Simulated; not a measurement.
# Doped leads and a thin layer: GaN/AlN, part 4 of 4

Wanted: conductance against doping for GaN/AlN. The lead is GaN wurtzite(0001) and the layer set into it AlN wurtzite(0001), on a common net of side 3.13 Å (-2.8 % and +0.0 % against typed lattice constants near PBE's). Layer spacings come from each crystal relaxed along the normal on that net, and the joins take bond lengths estimated from both crystals. The first steps treat the bulk crystals alone. LDA has lattice constants of its own, so the true strain differs.

LDA DFT, plane waves, PAW files (the session's first sound run).

So far, transmission at the Fermi level (a spin, zone mean): step 6 (conductance between doped leads, carrier density 2e21 …) 0.0467. Also channels of the lower lead: step 6 0.117.

## 7. Conductance between doped leads, carrier density 1e21 electrons a cm³

Level of this step: LDA DFT, plane waves, PAW files; ballistic transmission by layer matching, the first crystal as both leads.

Another carrier density.

File input.yaml:

```yaml
crystal:
  lattice:
    - [3.13, 0.0, 0.0]
    - [-1.565, 2.7106595138, 0.0]
    - [0.0, 0.0, 35.8365074277]
  atoms:
    - { symbol: "N", position: [0.3333333333, 0.6666666667, 0.0] }
    - { symbol: Ga, position: [0.6666666667, 0.3333333333, 0.0180422124] }
    - { symbol: "N", position: [0.6666666667, 0.3333333333, 0.0719351537] }
    - { symbol: Ga, position: [0.3333333333, 0.6666666667, 0.0899773661] }
    - { symbol: "N", position: [0.3333333333, 0.6666666667, 0.1438703074] }
    - { symbol: Ga, position: [0.6666666667, 0.3333333333, 0.1619125198] }
    - { symbol: "N", position: [0.6666666667, 0.3333333333, 0.2158054612] }
    - { symbol: Ga, position: [0.3333333333, 0.6666666667, 0.2338476736] }
    - { symbol: "N", position: [0.3333333333, 0.6666666667, 0.2877406149] }
    - { symbol: Ga, position: [0.6666666667, 0.3333333333, 0.3057828273] }
    - { symbol: "N", position: [0.6666666667, 0.3333333333, 0.3596757686] }
    - { symbol: Ga, position: [0.3333333333, 0.6666666667, 0.377717981] }
    - { symbol: "N", position: [0.3333333333, 0.6666666667, 0.4316109223] }
    - { symbol: Ga, position: [0.6666666667, 0.3333333333, 0.4496531347] }
    - { symbol: "N", position: [0.6666666667, 0.3333333333, 0.503546076] }
    - { symbol: Ga, position: [0.3333333333, 0.6666666667, 0.5215882884] }
    - { symbol: "N", position: [0.3333333333, 0.6666666667, 0.5754812298] }
    - { symbol: Ga, position: [0.6666666667, 0.3333333333, 0.5935234422] }
    - { symbol: "N", position: [0.6666666667, 0.3333333333, 0.6474163835] }
    - { symbol: Ga, position: [0.3333333333, 0.6666666667, 0.6654585959] }
    - { symbol: "N", position: [0.3333333333, 0.6666666667, 0.7193515372] }
    - { symbol: Ga, position: [0.6666666667, 0.3333333333, 0.7373937496] }
    - { symbol: "N", position: [0.6666666667, 0.3333333333, 0.7912866909] }
    - { symbol: Ga, position: [0.3333333333, 0.6666666667, 0.8093289033] }
    - { symbol: "N", position: [0.3333333333, 0.6666666667, 0.8628137043] }
    - { symbol: Al, position: [0.6666666667, 0.3333333333, 0.8784051664] }
    - { symbol: "N", position: [0.6666666667, 0.3333333333, 0.931202782] }
    - { symbol: Al, position: [0.3333333333, 0.6666666667, 0.9467942441] }
total_charge: -0.30405
kpoints:
  mp_grid: { grid: [18, 18, 3] }
scf:
  occupations: { method: fermi_dirac, width: 0.02585 }
  max_iter: 120
hamiltonian:
  xc: lda
output:
  eigenvalues: true
  transmission: { leads: [[10, 14]], kmesh: [36, 36] }
  write_potential: true
  write_density: true
  volumetric_format: npy
```

The run is started by

```
$ dft run input.yaml --threads 4 --pin off --max-ram 16384MiB --backend cpu --events-out ev --progress --plain --runs-dir out
```

Numbers of over 12 decimals in the logs are rounded to 6 here.

The log of the run:

```text
[...]
Crystal: 28 atoms, lattice volume = 304.050 Å³
Basis set: ecut = 420 eV, 5903 PW (Γ)
Bands: 145, of which v1, the nominal top of the filled ones, is band 116 counted from 1 (115 counted from 0)
Symmetry: 6 space group operations
[...]
k-points: 101 of 972 (time reversal used)
[...]
SCF iter   1: F=—  HF=-50761.175282 eV  |F-HF|=—  |Δ(HF+E_count)|=         —  Δρ=1.67e-2  dr2=2.06e0  ethr=1.77e-3  ⟨swp⟩=5.8  Hψ=54006  notcnv=0  defer=735
[...]
SCF iter  11: F=-50760.881854 eV  HF=-50760.881854 eV  |F-HF|=7.67e-9  |Δ(HF+E_count)|=   4.36e-8  Δρ=1.16e-6  dr2=6.99e-9  ethr=4.30e-11  ⟨swp⟩=10.1  Hψ=50072  notcnv=0
SCF 1 converged in 11 iterations: F = -50760.881854 eV  dr2 = 6.99e-9
[...]
transmission: 579 of 5715 steps passed
transmission: 1148 of 5715 steps passed
[...]
transmission: 5715 of 5715 steps passed
Second SCF, for the conductance: iteration 1, dr2 1.276e-3 eV
Second SCF, for the conductance: iteration 2, dr2 1.119e-3 eV
Second SCF, for the conductance: iteration 3, dr2 7.496e-4 eV
Second SCF, for the conductance: iteration 4, dr2 6.645e-5 eV
Second SCF, for the conductance: iteration 5, dr2 7.647e-6 eV
Second SCF, for the conductance: iteration 6, dr2 5.181e-6 eV
Second SCF, for the conductance: iteration 7, dr2 3.607e-6 eV
Second SCF, for the conductance: iteration 8, dr2 2.213e-6 eV
Second SCF, for the conductance: iteration 9, dr2 7.807e-7 eV
Second SCF, for the conductance: iteration 10, dr2 2.816e-7 eV
Second SCF, for the conductance: iteration 11, dr2 1.911e-7 eV
Second SCF, for the conductance: iteration 12, dr2 1.535e-7 eV
Second SCF, for the conductance: iteration 13, dr2 1.173e-7 eV
Second SCF, for the conductance: iteration 14, dr2 5.568e-8 eV
transmission: 579 of 5715 steps passed
transmission: 1148 of 5715 steps passed
[...]
transmission: 5715 of 5715 steps passed
SCF converged after 11 iterations
Free energy (F): -50760.881854 eV
[...]
Internal energy: -50760.880473 eV  (E = F + TS)
E sigma→0 (E₀):  -50760.881163 eV
Entropy (-TS):   -0.001381 eV (-0.049 meV/atom)
Fermi energy:    13.133572 eV
[...]
--- Band table (eV; the first three rows and the last of 101) ---
  k-point 0: bands = [... 112 lower, 9.7251, 9.7251, 9.8046, 9.8046, 11.9833, 12.4066, 12.6148, 13.2950, ... 25 higher]
  k-point 1: bands = [... 112 lower, 9.7254, 9.7254, 9.8047, 9.8047, 12.0271, 12.2758, 12.7806, 13.1089, ... 25 higher]
  k-point 2: bands = [... 112 lower, 9.5962, 9.6221, 9.6919, 9.7737, 12.2395, 12.6028, 12.8024, 13.4364, ... 25 higher]
  k-point 100: bands = [... 112 lower, 7.8967, 7.8982, 8.1101, 8.1111, 14.2643, 14.7068, 15.0014, 15.2448, ... 25 higher]
--- Transmission ---
  basis      : 73 plane waves across, 45 finite elements along
  points     : 127, standing for a mesh of 36 x 36
[...]
filled         : 16.4 meV over the level at which it is neutral
    channels       : 7.021605e-2 a spin
[...]
slowest decay  : 0.0855 /Å at (0.0833, 0.0833)
  junction   : crystal 0 to crystal 0, 16.76 to 47.44 Å
    transmission   : 2.573894e-2 a spin
[...]
resistance     : 2.6625e-2 Ω µm² beyond half of each lead's own
```

Elapsed: 28 min, on 4 threads of Arm Neoverse V2, shared host; peak memory 13 GiB; 1.8 h of CPU time.

Numbers from this step:

| Item | Value |
| --- | --- |
| free energy | -50760.8819 eV |
| Fermi energy | 13.13 eV |
| transmission at the Fermi level (a spin, zone mean) | 0.02574 |
| channels of the lower lead | 0.07022 |
| potential step in the lower lead | 41.2 meV |
| ballistic conductance of the lower lead | 6.29e13 S/m² |
| junction conductance | 2.35e13 S/m² |
| error estimates by source, in the log's order | 0, 0, 4.8, 9.9, 2 % |
| resistance-area product beyond the leads | 0.02662 Ω um² |

One spin. The transmission, zone mean by energy, zero at the Fermi level of the second SCF:

```
energy (eV)  transmission, zone mean
     -0.259                   0.0176
     -0.233                   0.0181
     -0.207                   0.0186
     -0.181                   0.0199
     -0.155                   0.0206
     -0.129                   0.0216
     -0.103                   0.0227
     -0.078                   0.0235
     -0.052                   0.0242
     -0.026                   0.0249
      0.000                   0.0257
      0.026                   0.0266
      0.052                   0.0273
      0.078                   0.0282
      0.103                   0.0292
      0.129                   0.0303
      0.155                   0.0312
      0.181                   0.0322
      0.207                   0.0333
      0.233                   0.0342
      0.259                   0.0352
```

One spin. Table of open channels, zone mean by energy, zero at the Fermi level of the second SCF:

```
energy (eV)  open channels, zone mean
     -0.259                    0.0471
     -0.233                    0.0471
     -0.207                    0.0471
     -0.181                    0.0563
     -0.155                    0.0563
     -0.129                    0.0656
     -0.103                    0.0656
     -0.078                    0.0656
     -0.052                    0.0656
     -0.026                    0.0656
      0.000                    0.0702
      0.026                    0.0702
      0.052                    0.0702
      0.078                    0.0748
      0.103                    0.0841
      0.129                    0.0841
      0.155                    0.0841
      0.181                    0.0934
      0.207                    0.0934
      0.233                    0.0934
      0.259                    0.0934
```

Transmission over k1 and k2. At 0.0000 eV from the Fermi level.

Ten even steps from '_' (0.000) to '@' (0.627), each cell a mean:
```
________________________________________________________________________
________________________________________________________________________
________________________________________________________________________
________________________________________________________________________
________________________________________________________________________
________________________________________________________________________
________________________________________________________________________
____________________________..::::..____________________________________
__________________________::++**##**++==..______________________________
__________________________--**##%%@@%%%%**--____________________________
__________________________..++##@@@@@@@@%%**--__________________________
____________________________..==##%%@@@@@@%%**::________________________
________________________________--++##%%%%##++--________________________
__________________________________..::======--..________________________
________________________________________________________________________
________________________________________________________________________
________________________________________________________________________
________________________________________________________________________
________________________________________________________________________
________________________________________________________________________
________________________________________________________________________
________________________________________________________________________
```
Columns: k1 (b1) from -0.5 to 0.472; rows upwards: k2 (b2) from -0.5 to 0.472.

Open channels of the lower lead over k1 and k2. At 0.0000 eV from the Fermi level.

Ten even steps from '_' (0.00) to '@' (1.00), each cell a mean:
```
________________________________________________________________________
________________________________________________________________________
________________________________________________________________________
________________________________________________________________________
________________________________________________________________________
________________________________________________________________________
________________________________________________________________________
__________________________************__________________________________
__________________________@@@@@@@@@@@@@@==______________________________
__________________________@@@@@@@@@@@@@@@@%%::__________________________
__________________________@@@@@@@@@@@@@@@@@@@@**________________________
____________________________**@@@@@@@@@@@@@@@@@@________________________
______________________________::%%@@@@@@@@@@@@@@________________________
__________________________________==@@@@@@@@@@@@________________________
________________________________________________________________________
________________________________________________________________________
________________________________________________________________________
________________________________________________________________________
________________________________________________________________________
________________________________________________________________________
________________________________________________________________________
________________________________________________________________________
```
Columns: k1 (b1) from -0.5 to 0.472; rows upwards: k2 (b2) from -0.5 to 0.472.

G = 2.4e13 S/m² (1/G = 0.0425 Ω µm²), 0.55 times the step before of this kind. The largest error estimate is 9.9 %, from the leads' potential steps. In the worse lead the potential repeats within 41 meV, which the program flags as too much for a lead, so a field runs through the lead, as a polar stacking gives, or the lead is short.

## 8. Conductance between doped leads, carrier density 2e20 electrons a cm³

Another carrier density.

Edit input.yaml of step 7 so:

```diff
@@ -34,3 +34,3 @@
     - { symbol: Al, position: [0.3333333333, 0.6666666667, 0.9467942441] }
-total_charge: -0.30405
+total_charge: -0.06081
 kpoints:
```

The log of the run:

```text
[...]
Crystal: 28 atoms, lattice volume = 304.050 Å³
Basis set: ecut = 420 eV, 5903 PW (Γ)
Bands: 145, of which v1, the nominal top of the filled ones, is band 116 counted from 1 (115 counted from 0)
Symmetry: 6 space group operations
[...]
k-points: 101 of 972 (time reversal used)
[...]
--- Transmission ---
  basis      : 73 plane waves across, 45 finite elements along
  points     : 127, standing for a mesh of 36 x 36
[...]
filled         : 9.5 meV over the level at which it is neutral
    channels       : 2.391975e-2 a spin
[...]
slowest decay  : 0.0424 /Å at (0.0833, 0.0000)
  junction   : crystal 0 to crystal 0, 16.76 to 47.44 Å
    transmission   : 3.723459e-3 a spin
[...]
resistance     : 2.4802e-1 Ω µm² beyond half of each lead's own
[key lines of the parts left out:]
SCF converged after 10 iterations
Free energy (F): -50764.001698 eV
Fermi energy:    12.489798 eV
```

Wall time 37 min (4 threads); peak memory 14 GiB.

G = 3.4e12 S/m² (1/G = 0.292 Ω µm²), 0.15 times the step before of this kind. The largest error estimate is 55 %, from the leads' potential steps. In the worse lead the potential repeats within 76 meV, which the program flags as too much for a lead, so a field runs through the lead, as a polar stacking gives, or the lead is short.

## 9. The runs side by side

This step: Conductance of a barrier between doped leads against the carrier density.

No new run: the results side by side.

The runs:

```
level        run  conductance_crystal_0  G (S/m²)  resistance beyond half of each lead's own (Ω µm²)  lead_level  core seconds
 2e21  converged                1.01e14   4.27e13                                            0.01348           0          6496
 1e21  converged                6.29e13   2.35e13                                            0.02662           0          6648
 2e20  converged                2.25e13   3.42e12                                              0.248           0          8667
```

## 10. A repeat with changed settings

This step: LDA DFT, plane waves, PAW files; ballistic transmission by layer matching, the first crystal as both leads; changed: hamiltonian.hubbard = {"sites": [{"species": "Ga", "l": "f", "u_eff": 30.0}]}.

The setting was drawn as a possible misstep, on purpose. Where the input is shown as a difference, that is against the step before, not the twin.

Edit input.yaml of step 8 so:

```diff
@@ -34,3 +34,3 @@
     - { symbol: Al, position: [0.3333333333, 0.6666666667, 0.9467942441] }
-total_charge: -0.06081
+total_charge: -0.6081
 kpoints:
@@ -42,2 +42,3 @@
   xc: lda
+  hubbard: { sites: [{ species: Ga, l: f, u_eff: 30.0 }] }
 output:
```

The log of the run:

```text
Error: inconsistent input (hamiltonian.hubbard.sites[].l, hamiltonian.hubbard.sites[].shell): the file of Ga doesn't list 4f, and it can't be added: PBE doesn't bind the shell 4f of the free atom, whose level lies at +1.02 eV. Type an atom or ion with it (hamiltonian.pseudopotentials.projection_atoms), take another file or name another shell
```

The job ended after 0.13 s (4 threads; peak memory 0.083 GiB).

The program refused the input before any cycle.

The program's message: “Error: inconsistent input (hamiltonian.hubbard.sites[].l, hamiltonian.hubbard.sites[].shell): the file of Ga doesn't list 4f, and it can't be added: PBE doesn't bind the shell 4f of the free atom, who …”

The change that led to it: hamiltonian.hubbard.

## 11. Results

* conductance, 2e21 electrons a cm³: 4.3e13 S/m²
* conductance, 1e21 electrons a cm³: 2.4e13 S/m²
* conductance, 2e20 electrons a cm³: 3.4e12 S/m²

In words: From 2e20 electrons a cm³ to 2e21 electrons a cm³ the conductance goes from 3.4e12 S/m² to 4.3e13 S/m², as the density to the power ln(12.5) / ln(10) = 1.10. The lead's own ballistic conductance grows with the power 0.65, on the same typed meshes. Against the lead's own ballistic conductance the layer passes 15 % at the lowest density and 42 % at the highest. The program's largest error estimate on these conductances is 55 %, from the leads' potential steps, in the run that gave 3.4e12 S/m². In 2 of these 3 runs a lead's potential steps by more than 25 meV, which the program flags as too much. The densities are means over the cell: the compensating background is uniform, while the carriers settle where the band edge favours them, so the layer is left charged and its barrier shifts with the density. The mesh is typed, not refined.

[Logs are printed without paths, hosts, clocks, repeated set-up lines and the standing remarks that a program may print on its own settings, such as how far it seeks lower states.]

[Hosts, paths, dates, database ids (printed as entryN), source tags and the programs' standing remarks are cut or masked in the printed files.]
